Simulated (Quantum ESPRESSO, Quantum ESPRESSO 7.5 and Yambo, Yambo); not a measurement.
**WO2 (2H monolayer): G0W0 with and without spin-orbit coupling**

Is the spin-orbit change of the gap of WO2 (2H monolayer) the same in DFT and in GW?

Main program and level: Quantum ESPRESSO 7.5 and Yambo 5.3.0; PBE and many-body steps on it, plane waves.

Report form: the programs' logs are mostly left out.

## (1) The starting structure

The cell holds 3 atoms: 1 W and 2 O. Cell: a = 2.834 Å, b = 2.834 Å, c = 15.000 Å, α = 90.0°, β = 90.0°, γ = 120.0°. Vacuum lies along c.

The structure was relaxed with PBE. The runs that relaxed it are not among those shown. Spin-orbit coupling is left out unless a step names it.

## (2) Empty states on the mesh, 9×9×1 mesh, 95 bands

This step: Quantum ESPRESSO 7.5; DFT, PBE, plane waves, norm-conserving pseudopotentials.

The sums over transitions need many empty states on a uniform mesh; this step solves for them.

File pw.in:

```
&control
  calculation = 'nscf'
  prefix = 'x'
  outdir = 'o'
  pseudo_dir = 'pseudo'
/
&system
  ibrav = 0
  nat = 3
  ntyp = 2
  ecutwfc = 72.0
  nbnd = 95
  force_symmorphic = .true.
/
&electrons
  conv_thr = 1e-9
  electron_maxstep = 80
  diago_full_acc = .true.
  diago_thr_init = 5e-6
/
ATOMIC_SPECIES
  W 183.84 W.upf
  O 15.999 O.upf
CELL_PARAMETERS angstrom
  2.8338683982 -0.0000000000 0.0000000000
  -1.4169341991 2.4542020238 0.0000000000
  0.0000000000 0.0000000000 15.0000000000
ATOMIC_POSITIONS crystal
  W 0.3333333333 0.6666666667 0.5000000000
  O 0.6666666667 0.3333333333 0.5822991470
  O 0.6666666667 0.3333333333 0.4177008530
K_POINTS automatic
  9 9 1 0 0 0
```

Started as:

```sh
$ OMP_NUM_THREADS=1 mpirun -n 4 pw.x -nk 4 -in pw.in > pw.out
```

Elapsed: 19 s, on 4 MPI ranks of Arm Neoverse V1, shared host; peak memory 0.48 GiB.

Numbers from this step:

```yaml
gap: 1.366 eV
k_of_the_valence_top: 0, 0, 0
k_of_the_conduction_bottom: 0.3333, 0.3333, 0
least_direct_gap: 1.896 eV
k_points_computed: 12
lowest_point_of_the_top_converged_band_above_the_valence_top: 46.33 eV
```

On this mesh the gap is 1.366 eV.

The density comes from a self-consistent run that is not shown.

## (3) Conversion and set-up

This step: Yambo 5.3.0; conversion and set-up on PBE, plane waves, norm-conserving pseudopotentials.

The states are converted to the many-body program's format and the q mesh is built.

Started as:

```sh
$ (cd o/x.save; p2y > p2y.log; mv SAVE ../..); yambo > setup.log
```

## (4) Scalar-relativistic

G0W0 replaces the xc potential by the self-energy, built once from these orbitals. Only a window of levels is corrected, while the sums run over the empty bands that the input names.

This step: G0W0 on PBE, plane waves, norm-conserving pseudopotentials.

File gw1.in:

```
HF_and_locXC
gw0
dyson
ppa
em1d
rim_cut
rim_w
RandQpts= 3000000
RandGvec= 100 RL
CUTGeo= "slab z"
RandGvecW= 9 RL
EXXRLvcs= 72 Ry
VXCRLvcs= 288 Ry
Chimod= "HARTREE"
% BndsRnXp
 1 | 95 |
%
NGsBlkXp= 10.5 Ry
% LongDrXp
 1 | 1 | 0 |
%
% GbndRnge
 1 | 95 |
%
DysSolver= "n"
ExtendOut
PPAPntXp= 27.21138 eV
% QPkrange
 1 | 1 | 12 | 15 |
 12 | 12 | 12 | 15 |
%
```

Started as:

```sh
$ OMP_NUM_THREADS=1 mpirun -n 4 yambo -F gw1.in -J gw1 -C gw1 > gw1.log
```

This step gave:

| Property | Result |
| --- | --- |
| G0W0 gap on the points computed | 2.680 eV |
| starting gap on the mesh | 1.366 eV |
| k of the valence top | 0, 0, 0 |
| k of the conduction bottom | 0.3333, 0.3333, 0 |
| least direct G0W0 gap on the computed points | 3.355 eV |
| Z at the valence top | 0.7783 |
| Z at the conduction bottom | 0.7859 |

The gap on the mesh goes from 1.37 eV to 2.68 eV, a correction of +1.31 eV.

## (5) Empty states on the mesh, 9×9×1 mesh, 190 bands

This step: Quantum ESPRESSO 7.5; DFT, PBE with spin-orbit coupling, plane waves, norm-conserving pseudopotentials.

Changes to pw.in since step 2:

```diff
@@ -11,4 +11,6 @@
   ecutwfc = 72.0
-  nbnd = 95
+  nbnd = 190
   force_symmorphic = .true.
+  noncolin = .true.
+  lspinorb = .true.
 /
```

Started as:

```sh
$ OMP_NUM_THREADS=1 mpirun -n 4 pw.x -nk 4 -in pw.in > pw.out
```

The job ended after 2 min (4 MPI ranks; peak memory 1.2 GiB).

This step gave:

```yaml
gap: 1.350 eV
k_of_the_valence_top: 0, 0, 0
k_of_the_conduction_bottom: 0.3333, 0.3333, 0
least_direct_gap: 1.690 eV
k_points_computed: 12
lowest_point_of_the_top_converged_band_above_the_valence_top: 46.36 eV
```

On this mesh the gap is 1.350 eV.

The density comes from a self-consistent run that is not shown, made with spin-orbit coupling and fully relativistic files.

## (6) Conversion and set-up

This step: Yambo 5.3.0; conversion and set-up on PBE with spin-orbit coupling, plane waves, norm-conserving pseudopotentials.

Started as:

```sh
$ (cd o/x.save; p2y > p2y.log; mv SAVE ../..); yambo > setup.log
```

## (7) With spin-orbit coupling

This step: G0W0 on PBE with spin-orbit coupling, plane waves, norm-conserving pseudopotentials.

File gw3.in:

```
HF_and_locXC
gw0
dyson
ppa
em1d
rim_cut
rim_w
RandQpts= 3000000
RandGvec= 100 RL
CUTGeo= "slab z"
RandGvecW= 9 RL
EXXRLvcs= 72 Ry
VXCRLvcs= 288 Ry
Chimod= "HARTREE"
% BndsRnXp
 1 | 190 |
%
NGsBlkXp= 10.5 Ry
% LongDrXp
 1 | 1 | 0 |
%
% GbndRnge
 1 | 190 |
%
DysSolver= "n"
ExtendOut
PPAPntXp= 27.21138 eV
% QPkrange
 1 | 1 | 23 | 30 |
 12 | 12 | 23 | 30 |
%
```

Started as:

```sh
$ OMP_NUM_THREADS=1 mpirun -n 4 yambo -F gw3.in -J gw3 -C gw3 > gw3.log
```

Numbers from this step:

* G0W0 gap on the points computed: 2.657 eV
* starting gap on the mesh: 1.350 eV
* k of the valence top: 0, 0, 0
* k of the conduction bottom: 0.3333, 0.3333, 0
* least direct G0W0 gap on the computed points: 3.134 eV
* Z at the valence top: 0.7778
* Z at the conduction bottom: 0.7853

Against G0W0 in Yambo (9×9×1 mesh, 95 bands, screening to 142.9 eV, Godby-Needs plasmon pole), the gap moves by −0.023 eV.

## (8) The runs together

```tsv
run	mesh	bands	screening cutoff (eV)	DFT gap (eV)	gap on the mesh (eV)	direct (eV)
scalar-relativistic	9×9×1	95	142.9	1.366	2.680	3.355
with spin-orbit coupling	9×9×1	190	142.9	1.350	2.657	3.134
```

## (9) Results

```json
{
 "scalar-relativistic": "2.680 eV",
 "with spin-orbit coupling": "2.657 eV",
 "known limits": "not at the basis limit; no spin-orbit coupling in some runs"
}
```

**Reading.** With spin-orbit coupling: −0.023 eV against scalar-relativistic, −0.015 eV of it in the start. Bands and cutoff are finite, so the gap is not at the basis limit. The miss can reach some tenths of an eV and take either sign; the mesh is an error of its own. In the G0W0 runs levels were corrected at 2 k points alone, so a gap called «on the mesh» is the least over those, and an edge elsewhere would be missed.

[Paths, hosts, dates, memory and timing lines, banners, echoed tables and standing remarks are left out of the program output.]

[Logs are printed without paths, hosts, clocks, repeated set-up lines and the standing remarks that a program may print on its own settings, such as how far it seeks lower states.]

[Runs of the session that timed out or met a known fault of the program may be left out.]

[Hosts, paths, dates, database ids (printed as entryN), source tags and the programs' standing remarks are cut or masked in the printed files.]
